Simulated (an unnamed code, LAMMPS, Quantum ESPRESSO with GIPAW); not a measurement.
# NMR parameters of a model of borosilicate glass, Si7B2Li2O18

Which local units give which NMR lines? A small periodic model is made and every site computed. The system is a borosilicate glass of 29 atoms, Si7B2Li2O18.

### Step 1. Making the glass

A disordered network takes many picoseconds of dynamics to form, which is cheap only with a classical potential.

7 SiO2, 1 B2O3 and 1 Li2O are placed at random in a cube, melted at 3000 K and cooled at 100 K/ps under a pair potential with partial charges, then annealed from 600 K and put through a short minimisation. The parameters are a working set for making starting structures, not a validated force field for this composition.

The input, glass.data:

```
glass

29 atoms
4 atom types

0 7.4199 xlo xhi
0 7.4199 ylo yhi
0 7.4199 zlo zhi

Masses

1 28.085 # Si
2 10.810 # B
3 6.940 # Li
4 15.999 # O

Atoms # charge

1 1 1.8900 2.6996 2.8375 6.5907
2 1 1.8900 3.5624 5.0195 5.0696
3 1 1.8900 5.1273 5.3021 0.0410
4 1 1.8900 2.0567 1.8910 0.8480
5 1 1.8900 0.4490 5.4826 0.6943
6 1 1.8900 4.6777 2.7931 6.9583
7 1 1.8900 7.4144 2.0188 0.4176
8 2 1.4175 7.3712 6.9146 4.6934
9 2 1.4175 1.2165 3.3172 2.6853
10 3 0.4725 2.2259 6.2543 0.3592
11 3 0.4725 0.2629 0.0969 0.2816
12 4 -0.9450 1.6768 0.4848 2.4430
13 4 -0.9450 6.8482 6.5843 6.3361
14 4 -0.9450 6.4233 2.2075 4.1894
15 4 -0.9450 3.2189 3.4176 1.3367
16 4 -0.9450 4.6450 2.7658 3.8094
17 4 -0.9450 4.9544 0.2148 3.5534
18 4 -0.9450 5.5370 4.1033 4.9236
19 4 -0.9450 1.2724 4.8760 6.3709
20 4 -0.9450 7.0036 3.8294 3.8485
21 4 -0.9450 5.7669 0.7542 5.3517
22 4 -0.9450 1.4446 0.8499 5.8564
23 4 -0.9450 5.1811 0.1728 0.9897
24 4 -0.9450 3.4125 6.7080 2.3433
25 4 -0.9450 3.6273 0.2510 5.3413
26 4 -0.9450 7.3239 3.3036 6.0966
27 4 -0.9450 5.9218 2.8503 1.5930
28 4 -0.9450 2.7459 1.9124 4.7925
29 4 -0.9450 0.7498 2.1191 4.0611
```

The input, in.glass:

```
units metal
atom_style charge
boundary p p p
read_data glass.data
pair_style hybrid/overlay coul/dsf 0.25 8.0 buck 7.0 pedone 4.0
pair_coeff * * coul/dsf
pair_coeff 1 1 pedone 0.0 1.0 1.0 20.0 # short-range wall
pair_coeff 1 2 buck 337.7 0.29 0.0 # Si-B
pair_coeff 1 2 pedone 0.0 1.0 1.0 20.0 # short-range wall
pair_coeff 1 3 pedone 0.0 1.0 1.0 20.0 # short-range wall
pair_coeff 1 4 buck 50306.1 0.161 46.2978 # Si-O
pair_coeff 1 4 pedone 0.0 1.0 1.0 0.3 # short-range wall
pair_coeff 2 2 buck 484.4 0.35 0.0 # B-B
pair_coeff 2 2 pedone 0.0 1.0 1.0 20.0 # short-range wall
pair_coeff 2 3 pedone 0.0 1.0 1.0 20.0 # short-range wall
pair_coeff 2 4 buck 206941.81 0.124 35.0018 # B-O
pair_coeff 2 4 pedone 0.0 1.0 1.0 0.3 # short-range wall
pair_coeff 3 3 pedone 0.0 1.0 1.0 20.0 # short-range wall
pair_coeff 3 4 buck 41051.94 0.151 0.0 # Li-O
pair_coeff 3 4 pedone 0.0 1.0 1.0 0.3 # short-range wall
pair_coeff 4 4 buck 9022.79 0.265 85.0921 # O-O
pair_coeff 4 4 pedone 0.0 1.0 1.0 30.0 # short-range wall
neigh_modify every 1 delay 0 check yes one 4000
minimize 1e-6 1e-6 300 3000
reset_timestep 0
timestep 0.001
velocity all create 3000 6033 mom yes rot yes
thermo_style custom step temp pe press vol density
thermo 5000
fix 1 all nvt temp 3000 3000 0.1
run 20000
unfix 1
timestep 0.002
thermo 1125
dump 1 all custom 2700 quench.dump id type xs ys zs
dump_modify 1 sort id
fix 2 all nvt temp 3000 300 0.1
run 13500
unfix 2
undump 1
thermo 2500
fix 3 all nvt temp 600 300 0.1
run 15000
unfix 3

minimize 1e-10 1e-8 2000 20000
write_dump all custom final.dump id type xs ys zs modify sort id
```

Launch:

```bash
$ lmp -in in.glass -log none -nocite
```

Numbers of over 12 decimals in the logs are rounded to 6 here.

What it wrote:

```text
LAMMPS
  orthogonal box = (0 0 0) to (7.4199 7.4199 7.4199)
  29 atoms
   Step          Temp          E_pair         E_mol          TotEng         Press
         0   0             -32.642747      0             -32.642747      657336.35
       128   0             -316.23424      0             -316.23424     -80645.383
128 steps with 29 atoms
Minimization stats:
  Stopping criterion = energy tolerance
  Energy initial, next-to-last, final =
      -32.642746765429  -316.234116817432  -316.234236788623
   Step          Temp          PotEng         Press          Volume        Density
         0   3000          -316.23424     -52255.156      408.50197      2.1140855
      5000   2286.9127     -309.47189      11195.045      408.50197      2.1140855
     10000   2908.3286     -303.92626     -30254.642      408.50197      2.1140855
     15000   2226.3716     -303.18958     -32078.869      408.50197      2.1140855
     20000   2528.5051     -309.1396      -8310.8953      408.50197      2.1140855
20000 steps with 29 atoms
   Step          Temp          PotEng         Press          Volume        Density
     20000   2528.5051     -309.1396      -8310.8953      408.50197      2.1140855
     20250   2783.944      -309.02546     -44683.068      408.50197      2.1140855
     21375   2695.4089     -308.4735      -18100.995      408.50197      2.1140855
     22500   2684.2149     -308.10802      24009.864      408.50197      2.1140855
     23625   1768.0058     -314.0099       29848.159      408.50197      2.1140855
     24750   2513.3748     -312.31809     -21189.685      408.50197      2.1140855
     25875   1643.5057     -311.34993     -22924.321      408.50197      2.1140855
     27000   1505.8024     -315.46026     -19147.279      408.50197      2.1140855
     28125   1578.4584     -314.59403     -14686.99       408.50197      2.1140855
     29250   1041.3621     -317.18819     -14383.267      408.50197      2.1140855
     30375   925.91167     -317.22682     -28402.953      408.50197      2.1140855
     31500   692.39589     -318.61416     -25141.853      408.50197      2.1140855
     32625   421.7115      -319.31084      3823.8654      408.50197      2.1140855
     33500   283.70621     -320.07932      19483.039      408.50197      2.1140855
13500 steps with 29 atoms
   Step          Temp          PotEng         Press          Volume        Density
     33500   283.70621     -320.07932      19483.039      408.50197      2.1140855
     35000   554.13513     -319.08329      12344.671      408.50197      2.1140855
     37500   723.69039     -319.14224      19554.02       408.50197      2.1140855
     40000   388.23474     -318.83932     -13516.267      408.50197      2.1140855
     42500   344.66368     -319.30454      17541.369      408.50197      2.1140855
     45000   342.92082     -319.91761      10117.048      408.50197      2.1140855
     47500   232.69426     -319.91419     -19245.641      408.50197      2.1140855
     48500   337.26043     -319.56271      21197.412      408.50197      2.1140855
15000 steps with 29 atoms
   Step          Temp          PotEng         Press          Volume        Density
     48500   337.26043     -319.56271      21197.412      408.50197      2.1140855
     48538   337.26043     -321.11862     -3695.7354      408.50197      2.1140855
38 steps with 29 atoms
Minimization stats:
  Stopping criterion = linesearch alpha is zero
  Energy initial, next-to-last, final =
     -319.562711671317  -321.118618284382  -321.118618284382
```

### Step 2. DFT relaxation

NMR parameters follow bond lengths and angles closely, so the start is relaxed by DFT first. Cell and atoms are free.

This step: DFT, PBE, plane waves, PAW, scalar-relativistic, relaxation; PAW set soft_1 (unnamed code).

The input, input.yaml:

```yaml
crystal:
  lattice:
    - [7.4199, 0.0, 0.0]
    - [0.0, 7.4199, 0.0]
    - [0.0, 0.0, 7.4199]
  atoms:
    - { symbol: Si, position: [0.430121, 0.127976, 0.364144] }
    - { symbol: Si, position: [0.02966, 0.172799, 0.459813] }
    - { symbol: Si, position: [0.520455, 0.142351, 0.778683] }
    - { symbol: Si, position: [0.938837, 0.544386, 0.296741] }
    - { symbol: Si, position: [0.736608, 0.885853, 0.314755] }
    - { symbol: Si, position: [0.596198, 0.419787, 0.083022] }
    - { symbol: Si, position: [0.817945, 0.850196, 0.884846] }
    - { symbol: B, position: [0.154824, 0.023751, 0.805747] }
    - { symbol: B, position: [0.323316, 0.600004, 0.267134] }
    - { symbol: Li, position: [0.556624, 0.58722, 0.634581] }
    - { symbol: Li, position: [0.903032, 0.469887, 0.697172] }
    - { symbol: O, position: [0.524665, 0.929712, 0.347681] }
    - { symbol: O, position: [0.970974, 0.383275, 0.443701] }
    - { symbol: O, position: [0.479303, 0.189689, 0.568904] }
    - { symbol: O, position: [0.769999, 0.865757, 0.099] }
    - { symbol: O, position: [0.377884, 0.573767, 0.4439] }
    - { symbol: O, position: [0.034724, 0.895565, 0.871104] }
    - { symbol: O, position: [0.804369, 0.465023, 0.140732] }
    - { symbol: O, position: [0.138138, 0.609313, 0.229777] }
    - { symbol: O, position: [0.821699, 0.701196, 0.397221] }
    - { symbol: O, position: [0.086085, 0.133577, 0.668503] }
    - { symbol: O, position: [0.861254, 0.050041, 0.39299] }
    - { symbol: O, position: [0.693996, 0.007674, 0.789542] }
    - { symbol: O, position: [0.211589, 0.133481, 0.341366] }
    - { symbol: O, position: [0.334447, 0.047347, 0.855287] }
    - { symbol: O, position: [0.451351, 0.580424, 0.129408] }
    - { symbol: O, position: [0.56951, 0.327664, 0.885355] }
    - { symbol: O, position: [0.763741, 0.659118, 0.797955] }
    - { symbol: O, position: [0.530149, 0.255724, 0.218325] }
  symmetry: { detect: false }
kpoints:
  mp_grid: { grid: [2, 2, 2] }
scf:
  occupations: { method: fermi_dirac, width: 0.05 }
hamiltonian:
  xc: pbe
  pseudopotentials: { kind: paw, paw: { folder: soft_1 } }
output:
  forces: true
  stress: true
relax:
  f_tol: 0.04
  max_steps: 100
  escape_saddle: false
  cell: { stress_tol: 0.4, fix: [] }
```

Launch:

```bash
$ dft run input.yaml --threads 4 --pin off --max-ram 14336MiB --backend cpu --events-out ev --progress --plain --runs-dir out
```

What it wrote:

```text
Engine: dft, aarch64-unknown-linux-gnu
Pseudopotentials: kind: paw
Pseudopotential: Si, paw, valence charge 4, recommended cutoff 420 eV (normal), soft_1/Si.paw
Pseudopotential: B, paw, valence charge 3, recommended cutoff 420 eV (normal), soft_1/B.paw
Pseudopotential: Li, paw, valence charge 3, recommended cutoff 420 eV (normal), soft_1/Li.paw
Pseudopotential: O, paw, valence charge 6, recommended cutoff 420 eV (normal), soft_1/O.paw
Functional definition: PBE
  parameter kappa = 0.804
  parameter beta = 0.066725
  exchange = pbe_x(kappa = kappa, mu = beta*pi^2/3)
  correlation = pbe_c(beta = beta)
Crystal: 29 atoms, lattice volume = 408.502 Å³
Basis set: ecut = 420 eV, 8025 PW (Γ), exchange–correlation on 100×100×100 points (8 copies of the dense FFT grid, shifted against one another)
Bands: 103, of which v1, the nominal top of the filled ones, is band 74 counted from 1 (73 counted from 0)
Symmetry: 1 space group operations
k-points: 8
Non-local potential: Si, projectors of the file, l = 0: 2, l = 1: 2, l = 2: 1
Non-local potential: B, projectors of the file, l = 0: 2, l = 1: 2, l = 2: 1
Non-local potential: Li, projectors of the file, l = 0: 3, l = 1: 2, l = 2: 1
Non-local potential: O, projectors of the file, l = 0: 2, l = 1: 2, l = 2: 1
PAW form: soft (Blöchl's): semilocal exchange-correlation on the pseudo side does not see the compensation charge
PAW one-centre angular grid: Si, 110 points (default); XC on 64 Gauss nodes
PAW one-centre angular grid: B, 110 points (default); XC on 64 Gauss nodes
PAW one-centre angular grid: Li, 110 points (default); XC on 96 Gauss nodes
PAW one-centre angular grid: O, 110 points (default); XC on 64 Gauss nodes
Initial density: superposition of atomic densities (chi_scale 0.1, normalization cell, long waves kept (reshape's long-wave potential 0.24 eV rms))
Initial wavefunctions: pseudopotential atomic-orbital guess
Functional: x = pbe(κ = 0.804, μ = 0.219515), c = pbe(β = 0.066725)
SCF iter   1: F=—  HF=-15430.048860 eV  |F-HF|=—  |Δ(HF+E_count)|=         —  Δρ=1.18e-1  dr2=5.49e1  ethr=3.10e-3  ⟨swp⟩=6.0  Hψ=3689  notcnv=0  defer=72
preconditioner: auto → Resta (q_TF=auto, 2.304 Å⁻¹)  ε∞=2.6  [insulator: Δε(μ)=5.731 eV  Ē_g=17.175 eV  σ=0.050 eV  W_gap=1.00  n_scr=80 (ndim 8)  ℏωp=22.0 eV  f_vac=0.119  D(μ)=0.00/eV (n_scr^D=0)  ε∞_Penn≈2.6]
SCF iter   2: F=—  HF=-15415.244446 eV  |F-HF|=—  |Δ(HF+E_count)|=    1.48e1  Δρ=4.28e-2  dr2=3.85e0  ethr=3.10e-3  ⟨swp⟩=3.2  Hψ=1947  notcnv=0  defer=185
SCF iter   3: F=—  HF=-15414.763683 eV  |F-HF|=—  |Δ(HF+E_count)|=   4.81e-1  Δρ=2.00e-2  dr2=1.30e0  ethr=2.60e-3  ⟨swp⟩=2.5  Hψ=1161  notcnv=0  defer=181
SCF iter   4: F=—  HF=-15414.748994 eV  |F-HF|=—  |Δ(HF+E_count)|=   1.47e-2  Δρ=1.12e-2  dr2=4.18e-1  ethr=8.80e-4  ⟨swp⟩=3.5  Hψ=1189  notcnv=0  defer=181
SCF iter   5: F=—  HF=-15414.666135 eV  |F-HF|=—  |Δ(HF+E_count)|=   8.29e-2  Δρ=1.91e-3  dr2=1.54e-2  ethr=2.83e-4  ⟨swp⟩=2.2  Hψ=1444  notcnv=0  defer=182
SCF iter   6: F=—  HF=-15414.680323 eV  |F-HF|=—  |Δ(HF+E_count)|=   1.42e-2  Δρ=1.10e-3  dr2=4.42e-3  ethr=1.04e-5  ⟨swp⟩=2.0  Hψ=1140  notcnv=0  defer=182
SCF iter   7: F=—  HF=-15414.680993 eV  |F-HF|=—  |Δ(HF+E_count)|=   6.70e-4  Δρ=4.28e-4  dr2=7.05e-4  ethr=2.98e-6  ⟨swp⟩=2.0  Hψ=1136  notcnv=0  defer=182
SCF iter   8: F=—  HF=-15414.681088 eV  |F-HF|=—  |Δ(HF+E_count)|=   9.48e-5  Δρ=1.04e-4  dr2=4.70e-5  ethr=4.76e-7  ⟨swp⟩=2.0  Hψ=1119  notcnv=0  defer=182
SCF iter   9: F=—  HF=-15414.680753 eV  |F-HF|=—  |Δ(HF+E_count)|=   3.35e-4  Δρ=7.37e-5  dr2=1.69e-5  ethr=3.18e-8  ⟨swp⟩=2.0  Hψ=1342  notcnv=0  defer=182
SCF iter  10: F=—  HF=-15414.680750 eV  |F-HF|=—  |Δ(HF+E_count)|=   2.51e-6  Δρ=2.41e-5  dr2=2.20e-6  ethr=1.14e-8  ⟨swp⟩=2.0  Hψ=1167  notcnv=0  defer=182
[...]
SCF converged after 5 iterations
Free energy (F): -15416.872031 eV
Harris-Foulkes:  -15416.872031 eV  (|F-HF|=9.38e-9)
Internal energy: -15416.872031 eV  (E = F + TS)
E sigma→0 (E₀):  -15416.872031 eV
Fermi energy:    3.915254 eV
--- Per-component energies (eV) ---
  E_band       = -1019.608823
  E_kinetic    = 3523.362726
  E_local      = -11343.706177  (includes V_loc(G=0)·N_el)
  E_nonlocal   = 1072.444764
  E_hartree    = 4334.853270
  E_xc         = -1774.442074
  E_vxc        = -2088.135718  (∫ρ·V_xc dr)
  E_paw        = -6731.611872  (= ΣΔE_a)
  E_vpaw       = -853.297956  (= ΣTr[D̂ρ^β])
  E_aug_tail   = 0.015281  (compensation charges beyond the density's cutoff)
  E_ewald      = -4497.787947
  E_smearing   = -0.000000  (= −TS)
  E_closure    = -0.000000  (closes the sum)
  Σ components = -15416.872031   (vs F -15416.872031, Δ=0.00e0)
--- Forces (eV/Å), atoms counted from 1 ---
  atom   1  Si     0.01307979     0.01169077    -0.00521961
  atom   2  Si    -0.02163542    -0.00616687    -0.00462443
  atom   3  Si     0.00930640     0.03302882    -0.00181718
  atom   4  Si    -0.00387860     0.01144754     0.01014509
  atom   5  Si    -0.01086251    -0.00972727     0.00550329
  atom   6  Si     0.02969372    -0.01448087     0.00394505
  atom   7  Si    -0.00626599    -0.00642573    -0.00662072
  atom   8  B     -0.01003710    -0.03368482     0.01360816
  atom   9  B     -0.02109945     0.02355082     0.01426086
  atom  10  Li    -0.00137436     0.01205094     0.00448708
  atom  11  Li    -0.00789628    -0.01127806    -0.00282465
  atom  12  O     -0.00357141    -0.00505706     0.00138636
  atom  13  O      0.00419823    -0.01265318    -0.00668530
  atom  14  O     -0.00432464    -0.02303179     0.00428854
[...]
atom  25  O     -0.00709139     0.00010554     0.00577487
  atom  26  O      0.00396904    -0.00722473    -0.01955954
  atom  27  O      0.00403716    -0.01310050    -0.01071862
  atom  28  O      0.00768221     0.00020317     0.00233048
  atom  29  O     -0.01371909     0.00558012     0.00123560
  max |Σ_I F_I| component: 6.35e-5 eV/Å
--- Stress (GPa, compression-positive) ---
       -0.023635       0.006819       0.001039
        0.006822       0.006163      -0.020264
        0.001034      -0.020270      -0.002957
  P = ⅓ Tr σ = -0.0068 GPa (-0.068 kbar)
--- Relaxed structure (37 steps of the walk, 36 accepted, 2 SCFs on fresh bases) ---
  F+E_penalty+E_count = -15416.87203075 eV   max|allowed force component| = 3.369e-2 eV/Å   (the final SCF, on the basis selected at the relaxed cell)
  cell:  # Å, volume = 411.5724 Å³
    - [7.083662, 0.262509, -0.044594]
    - [0.262509, 7.788489, -0.345342]
    - [-0.044594, -0.345342, 7.484732]
  atoms:
    - { symbol: Si, position: [0.464953, 0.112662, 0.390622] }
    - { symbol: Si, position: [0.037858, 0.153135, 0.456058] }
    - { symbol: Si, position: [0.497770, 0.163932, 0.799882] }
    - { symbol: Si, position: [0.935781, 0.482911, 0.269499] }
    - { symbol: Si, position: [0.774427, 0.855257, 0.291201] }
    - { symbol: Si, position: [0.570846, 0.382462, 0.127952] }
    - { symbol: Si, position: [0.807591, 0.875733, 0.868692] }
    - { symbol: B, position: [0.139938, 0.031914, 0.786626] }
    - { symbol: B, position: [0.288913, 0.571657, 0.324316] }
    - { symbol: Li, position: [0.529820, 0.688237, 0.574998] }
    - { symbol: Li, position: [1.010645, 0.675217, 0.608247] }
    - { symbol: O, position: [0.562328, 0.913149, 0.374737] }
    - { symbol: O, position: [0.944730, 0.345904, 0.424673] }
    - { symbol: O, position: [0.499313, 0.208305, 0.590527] }
    - { symbol: O, position: [0.777376, 0.831234, 0.076377] }
    - { symbol: O, position: [0.261797, 0.642079, 0.491062] }
    - { symbol: O, position: [0.038466, 0.907968, 0.850826] }
    - { symbol: O, position: [0.795638, 0.416544, 0.107911] }
    - { symbol: O, position: [0.148158, 0.508152, 0.203816] }
    - { symbol: O, position: [0.846519, 0.669411, 0.366879] }
    - { symbol: O, position: [0.061790, 0.146325, 0.670909] }
    - { symbol: O, position: [0.909433, 0.0013896, 0.374806] }
    - { symbol: O, position: [0.695737, 0.064725, 0.850535] }
    - { symbol: O, position: [0.239272, 0.112997, 0.353030] }
    - { symbol: O, position: [0.327042, 0.039090, 0.836291] }
    - { symbol: O, position: [0.472246, 0.547596, 0.249026] }
    - { symbol: O, position: [0.477340, 0.345202, 0.928871] }
    - { symbol: O, position: [0.754871, 0.728345, 0.721081] }
    - { symbol: O, position: [0.560899, 0.211024, 0.237938] }
```

Elapsed: 3.5 min, on 4 threads of Arm Neoverse V1, shared host; peak memory 1.3 GiB.

Step by step (22 of 39):

| step | energy less that of the first step (eV) | largest force component (eV/Å) | pressure (GPa) | volume (Å³) |
| --- | --- | --- | --- | --- |
| 1 | 0.0000 | 3.9767 | -2.20 | 408.50 |
| 3 | -1.5410 | 0.7457 | 0.18 | 413.56 |
| 5 | -1.7183 | 0.4788 | 0.16 | 407.41 |
| 6 | -1.7477 | 0.1504 | -0.10 | 409.31 |
| 8 | -1.7768 | 0.2319 | -0.23 | 410.85 |
| 10 | -1.7812 | 0.0992 | -0.03 | 411.84 |
| 12 | -1.7854 | 0.1363 | 0.07 | 411.81 |
| 14 | -1.7904 | 0.1296 | -0.18 | 412.72 |
| 15 | -1.7974 | 0.1819 | -0.27 | 412.90 |
| 17 | -1.8379 | 0.4179 | -0.58 | 412.62 |
| 19 | -1.9453 | 0.3163 | -0.04 | 408.34 |
| 21 | -1.9756 | 0.2346 | 0.12 | 407.75 |
| 23 | -2.0262 | 0.2711 | -0.02 | 407.94 |
| 25 | -2.0740 | 0.1860 | 0.12 | 407.04 |
| 26 | -2.0899 | 0.1974 | 0.13 | 407.57 |
| 28 | -2.1056 | 0.0965 | -0.01 | 409.16 |
| 30 | -2.1128 | 0.0458 | 0.02 | 408.07 |
| 32 | -2.1139 | 0.0293 | -0.03 | 408.58 |
| 34 | -2.1771 | 0.1131 | 0.04 | 410.51 |
| 35 | -2.1775 | 0.1116 | 0.05 | 410.46 |
| 37 | -2.1804 | 0.1805 | -0.03 | 411.46 |
| 39* | -2.1913 | 0.0337 | -0.01 | 411.57 |

Relaxation steps marked * repeat the geometry before them on a plane-wave basis chosen anew for their cell, so energy and pressure can jump there. Other such steps can lie between the rows shown. Relaxation step 20 was tried and not accepted.

```csv
cell as run,before,after,change
a (Å),7.420,7.089,-4.5 %
b (Å),7.420,7.801,+5.1 %
c (Å),7.420,7.493,+1.0 %
α (°),90.00,95.19,+5.8 %
β (°),90.00,90.80,+0.9 %
γ (°),90.00,85.94,-4.5 %
volume (Å³/atom),14.09,14.19,+0.8 %
```

The atoms that moved most (Å, as changes of fractional coordinates times the final cell):

```
atom      dx      dy      dz  length
Li11   0.820   1.658  -0.741   1.993
 O16  -0.806   0.485   0.335   0.999
 O26   0.134  -0.292   0.906   0.961
Li10  -0.161   0.800  -0.480   0.947
 O28  -0.041   0.563  -0.599   0.823
 O19   0.046  -0.776  -0.160   0.794
 O27  -0.650   0.097   0.324   0.733
 O23   0.025   0.424   0.437   0.609
```

The relaxed structure:

```xyz
29
Lattice="7.0837 0.2625 -0.0446 0.2625 7.7885 -0.3453 -0.0446 -0.3453 7.4847" Properties=species:S:1:pos:R:3 pbc="T T T"
Si    3.3057    0.8646    2.8641
Si    0.2880    1.0451    3.3589
Si    3.5334    1.1312    5.9081
Si    6.7435    3.9137    1.8086
Si    5.6973    6.7639    1.8497
Si    4.1384    3.0845    0.8001
Si    5.9119    6.7326    6.1635
B     0.9646    0.0136    5.8704
B     2.1822    4.4162    2.2171
Li    3.9081    5.3008    4.0424
Li    7.3092    5.3142    4.2743
O     4.2063    7.1303    2.4644
O     6.7640    2.7954    3.0170
O     3.5653    1.5495    4.3257
O     5.7215    6.6517    0.2499
O     2.0011    4.9000    3.4421
O     0.4729    6.7880    6.0529
O     5.7406    3.4158    0.6284
O     1.1738    3.9262    1.3434
O     6.1558    5.3092    2.4771
O     0.4462    0.9242    4.9683
O     6.4258    0.1201    2.7643
O     4.9074    0.3930    6.3127
O     1.7088    0.8210    2.5926
O     2.2896    0.1015    6.2313
O     3.4779    4.3029    1.6537
O     3.4305    2.4931    6.8119
O     5.5063    5.6218    5.1119
O     4.0180    1.7086    1.6830
```

(Continued in part 2 of 3.)

[Banner, clock, file and message-heading lines were taken out of the pw.x and gipaw.x logs.]

[Logs are printed without paths, hosts, clocks, repeated set-up lines and the standing remarks that a program may print on its own settings, such as how far it seeks lower states.]

[Hosts, paths, dates, database ids (printed as entryN), source tags and the programs' standing remarks are cut or masked in the printed files.]

[Where a shifted k mesh is named, it is that of the shielding runs; field gradients and relaxations by the unnamed code can have run on the unshifted mesh.]

[This study's Quantum ESPRESSO runs used a patched development version (8.0dev).]
